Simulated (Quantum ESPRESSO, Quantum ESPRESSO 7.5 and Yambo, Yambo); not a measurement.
# InSe (GaSe-type monolayer): Bethe-Salpeter spectra with Yambo

Wanted: excitons and ε₂ of InSe (GaSe-type monolayer), with cost.

Method: PBE and many-body steps on it, plane waves, in Quantum ESPRESSO 7.5 and Yambo 5.3.0.

### 1. The starting structure

The cell holds 4 atoms: 2 In and 2 Se. Cell: a = 4.088 Å, b = 4.088 Å, c = 19.000 Å, α = 90.0°, β = 90.0°, γ = 120.0°. Vacuum lies along c.

The structure was relaxed with PBE. The runs that relaxed it are not among those shown.

### 2. Empty states on the mesh, 6×6×1 mesh, 123 bands

This step: Quantum ESPRESSO 7.5; DFT, PBE, plane waves, norm-conserving pseudopotentials.

The sums over transitions need many empty states on a uniform mesh; this step solves for them.

pw.in

```
&control
  calculation = 'nscf'
  prefix = 'x'
  outdir = 'o'
  pseudo_dir = 'pseudo'
/
&system
  ibrav = 0
  nat = 4
  ntyp = 2
  ecutwfc = 104.0
  nbnd = 123
  force_symmorphic = .true.
/
&electrons
  conv_thr = 1e-9
  electron_maxstep = 80
  diago_full_acc = .true.
  diago_thr_init = 5e-6
/
ATOMIC_SPECIES
  In 114.82 In.upf
  Se 78.971 Se.upf
CELL_PARAMETERS angstrom
  4.0881430588 -0.0000000002 0.0000000000
  -2.0440715292 3.5404357433 0.0000000000
  0.0000000000 0.0000000000 19.0000000000
ATOMIC_POSITIONS crystal
  In 0.3333333333 0.6666666667 0.5743530477
  In 0.3333333333 0.6666666667 0.4256469523
  Se 0.6666666667 0.3333333333 0.6413632745
  Se 0.6666666667 0.3333333333 0.3586367255
K_POINTS automatic
  6 6 1 0 0 0
```

On the command line:

```sh
> OMP_NUM_THREADS=1 mpirun -n 8 pw.x -nk 4 -in pw.in > pw.out
```

What it wrote:

```text
Program PWSCF v.7.5 starts

     This program is part of the open-source Quantum ESPRESSO suite
     for quantum simulation of materials; please cite
         "P. Giannozzi et al., J. Phys.:Condens. Matter 21 395502 (2009);
         "P. Giannozzi et al., J. Phys.:Condens. Matter 29 465901 (2017);
         "P. Giannozzi et al., J. Chem. Phys. 152 154105 (2020);
     in publications or presentations arising from this work. More details at

     Atomic positions and unit cell read from directory:
     o/x.save/

     Message from routine setup:
[...]
14.5413  14.6129  14.8276  15.0727  15.1842  15.8015  15.8307  16.2763
     [... 4 further rows ...]
    24.0250  24.3545  24.7257  24.7568  24.8137  24.9434  25.2565  25.5577
    25.8579  26.0430  26.3640

          k =-0.0000-0.5774 0.0000 ( 33210 PWs)   bands (ev):

     [... further k-points ...]

     highest occupied, lowest unoccupied level (ev):     0.0990    1.4910

     XML data file, pseudopotentials, collected wavefunctions

=------------------------------------------------------------------------------=
   JOB DONE.
=------------------------------------------------------------------------------=
```

The job ended after 55 s (8 MPI ranks of Arm Neoverse V2, shared host; peak memory 2.1 GiB).

This step gave:

```
gap                                                           : 1.392 eV
k of the valence top                                          : 0, 0.1667, 0
k of the conduction bottom                                    : 0, 0, 0
least direct gap                                              : 1.457 eV
k points computed                                             : 7
lowest point of the top converged band, above the valence top : 25.54 eV
```

On this mesh the gap is 1.392 eV.

The density comes from a self-consistent run that is not shown.

### 3. Conversion and set-up

This step: Yambo 5.3.0; conversion and set-up on PBE, plane waves, norm-conserving pseudopotentials.

The states are converted to the many-body program's format and the q mesh is built.

On the command line:

```sh
> (cd o/x.save; p2y > p2y.log; mv SAVE ../..); yambo > setup.log
```

What it wrote:

```text
 Yambo, version 5.3.0

 [02] CORE Variables Setup
 =========================

  [02.01] Unit cells
  ==================

  Cell kind             :  HCP
  Atoms in the cell     :  In  Se
  number of In atoms    :  2
  number of Se atoms    :  2

  List of atomic masses
  Mass of In    :  114.8200
  Mass of Se    :  78.97100

  List of atomic coordinates    : [cc]
  In1       : -0.13431E-09   4.4603       20.622      order 1
  In2       : -0.13431E-09   4.4603       15.283      order 2
  Se1       :   3.86274   2.23015  23.02802  order 3
[...]
BZ  Q-points                                      :   36

 K/Q-points units:
 rlu = crystal or reduced units; cc = cartesian coordinates; iku = interal k-units

 Q [1]          [rlu]:  0.000000  0.000000  0.000000
 Q [2]          [rlu]: -0.10595E-16  0.16667       0.0000
 Q [3]          [rlu]: -0.21190E-16  0.33333       0.0000
 Q [4]          [rlu]:  0.31785E-16 -0.50000       0.0000
 Q [5]          [rlu]:  0.166667  0.166667  0.000000
 Q [6]          [rlu]:  0.166667  0.333333  0.000000
 Q [7]          [rlu]:  0.333333  0.333333  0.000000

  [03.01] X indexes
  =================

   [03.01.01] Sigma indexes
   ========================

 [06] Game Over & Game summary
```

### 4. Screening and self-energy, 6×6×1 mesh, 123 bands, screening to 88.4 eV

Now the one-shot GW correction: screening in the RPA, then the self-energy of the levels asked for.

This step: G0W0 on PBE, plane waves, norm-conserving pseudopotentials.

gw1.in

```
HF_and_locXC
gw0
dyson
ppa
em1d
rim_cut
rim_w
RandQpts= 3000000
RandGvec= 100 RL
CUTGeo= "slab z"
RandGvecW= 9 RL
EXXRLvcs= 104 Ry
VXCRLvcs= 416 Ry
Chimod= "HARTREE"
% BndsRnXp
 1 | 123 |
%
NGsBlkXp= 6.5 Ry
% LongDrXp
 1 | 1 | 0 |
%
% GbndRnge
 1 | 123 |
%
DysSolver= "n"
ExtendOut
PPAPntXp= 27.21138 eV
% QPkrange
 2 | 2 | 44 | 47 |
 1 | 1 | 44 | 47 |
%
```

On the command line:

```sh
> OMP_NUM_THREADS=2 mpirun -n 4 yambo -F gw1.in -J gw1 -C gw1 > gw1.log
```

What it wrote:

```text
 Yambo, version 5.3.0

 [02] CORE Variables Setup
 =========================

  [... cell, symmetries and grids as in the set-up ...]

  [02.05] Energies & Occupations
  ==============================

  [X] === General ===
  [X] Electronic Temperature                        :  0.000000  0.000000 [eV K]
  [X] Bosonic    Temperature                        :  0.000000  0.000000 [eV K]
  [X] Finite Temperature mode                       : no
  [X] El. density                                   :  0.32727E+24 [cm-3]
[...]
Sx RL components                                 :   33345

  QP @ state[ 1 ] K range                          :  1  2
  QP @ state[ 1 ] b range                          :   44   47
  GF energies kind                                 : Perdew, Burke & Ernzerhof(X)+Perdew, Burke & Ernzerhof(C)
  GF WF`s kind                                     : Perdew, Burke & Ernzerhof(X)+Perdew, Burke & Ernzerhof(C)
  Xs energies kind                                 : Perdew, Burke & Ernzerhof(X)+Perdew, Burke & Ernzerhof(C)
  Xs WF`s kind                                     : Perdew, Burke & Ernzerhof(X)+Perdew, Burke & Ernzerhof(C)

 [14] Game Over & Game summary
```

This step gave:

| Property | Result |
| --- | --- |
| G0W0 gap on the points computed | 2.729 eV |
| starting gap on the mesh | 1.392 eV |
| k of the valence top | 0, 0.1667, 0 |
| k of the conduction bottom | 0, 0, 0 |
| least direct G0W0 gap on the computed points | 2.816 eV |

The gap on the mesh goes from 1.39 eV to 2.73 eV, a correction of +1.34 eV.

The gap opens by 1.337 eV; the next steps shift the empty bands rigidly by 1.359 eV, the correction at the start's least direct gap. The exciton steps add spin-orbit coupling, which this shift does not hold.

### 5. Empty states on the mesh, 6×6×1 mesh, 154 bands

This step: Quantum ESPRESSO 7.5; DFT, PBE with spin-orbit coupling, plane waves, norm-conserving pseudopotentials.

Edit pw.in of step 2 so:

```diff
@@ -11,4 +11,6 @@
   ecutwfc = 104.0
-  nbnd = 123
+  nbnd = 154
   force_symmorphic = .true.
+  noncolin = .true.
+  lspinorb = .true.
 /
```

On the command line:

```sh
> OMP_NUM_THREADS=1 mpirun -n 8 pw.x -nk 4 -in pw.in > pw.out
```

What it wrote:

```text
[banner, memory and clock lines left out]
Program PWSCF v.7.5 starts

     Atomic positions and unit cell read from directory:
     o/x.save/

     Message from routine setup:
     using ibrav=0 with symmetry is DISCOURAGED, use correct ibrav instead

     bravais-lattice index     =            0
     lattice parameter (alat)  =       7.7255  a.u.
     unit-cell volume          =    1855.8078 (a.u.)^3
     number of atoms/cell      =            4
     number of atomic types    =            2
     number of electrons       =        90.00
[...]
-206.8809-206.8809-206.8809-206.8809-150.3532-150.3532-150.3532-150.3532
  -144.4964-144.4964-144.4964-144.4964-144.4664-144.4664-144.4664-144.4664
  -114.5481-114.5481-114.5469-114.5469 -77.6537 -77.6537 -77.6494 -77.6494
[...]
-11.6175 -11.6175 -11.5338 -11.5338  -5.1302  -5.1302  -4.0649  -4.0649
     [... 8 further rows ...]
    14.5480  14.5480  14.6156  14.6156  14.8276  14.8276  15.0740  15.0740
    15.1914  15.1914

          k =-0.0000-0.5774 0.0000 ( 33210 PWs)   bands (ev):

     [... further k-points ...]

     highest occupied, lowest unoccupied level (ev):     0.1216    1.5005

     XML data file, pseudopotentials, collected wavefunctions
```

Wall time 1.8 min (8 MPI ranks); peak memory 4.4 GiB; 14 min of CPU time.

This step gave:

| Quantity | Value |
| --- | --- |
| gap | 1.379 eV |
| k of the valence top | 0, 0.1667, 0 |
| k of the conduction bottom | 0, 0, 0 |
| least direct gap | 1.414 eV |
| k points computed | 7 |
| lowest point of the top converged band, above the valence top | 14.50 eV |

On this mesh the gap is 1.379 eV.

The density comes from a self-consistent run that is not shown, made with spin-orbit coupling and fully relativistic files.

### 6. Conversion and set-up

This step: Yambo 5.3.0; conversion and set-up on PBE with spin-orbit coupling, plane waves, norm-conserving pseudopotentials.

On the command line:

```sh
> (cd o/x.save; p2y > p2y.log; mv SAVE ../..); yambo > setup.log
```

What it wrote:

```text
 Yambo, version 5.3.0

 [02] CORE Variables Setup
 =========================

  [02.01] Unit cells
  ==================

  Cell kind             :  HCP
  Atoms in the cell     :  In  Se
  number of In atoms    :  2
  number of Se atoms    :  2

  List of atomic masses
  Mass of In    :  114.8200
  Mass of Se    :  78.97100

  List of atomic coordinates    : [cc]
  In1       : -0.13431E-09   4.4603       20.622      order 1
  In2       : -0.13431E-09   4.4603       15.283      order 2
  Se1       :   3.86274   2.23015  23.02802  order 3
[...]
BZ  Q-points                                      :   36

 K/Q-points units:
 rlu = crystal or reduced units; cc = cartesian coordinates; iku = interal k-units

 Q [1]          [rlu]:  0.000000  0.000000  0.000000
 Q [2]          [rlu]: -0.10595E-16  0.16667       0.0000
 Q [3]          [rlu]: -0.21190E-16  0.33333       0.0000
 Q [4]          [rlu]:  0.31785E-16 -0.50000       0.0000
 Q [5]          [rlu]:  0.166667  0.166667  0.000000
 Q [6]          [rlu]:  0.166667  0.333333  0.000000
 Q [7]          [rlu]:  0.333333  0.333333  0.000000

  [03.01] X indexes
  =================

   [03.01.01] Sigma indexes
   ========================

 [06] Game Over & Game summary
```

[end of part 1 of 3]

[Paths, hosts, dates, memory and timing lines, banners, echoed tables and standing remarks are left out of the program output.]

[Logs are printed without paths, hosts, clocks, repeated set-up lines and the standing remarks that a program may print on its own settings, such as how far it seeks lower states.]

[Runs of the session that timed out or met a known fault of the program may be left out.]

[Hosts, paths, dates, database ids (printed as entryN), source tags and the programs' standing remarks are cut or masked in the printed files.]
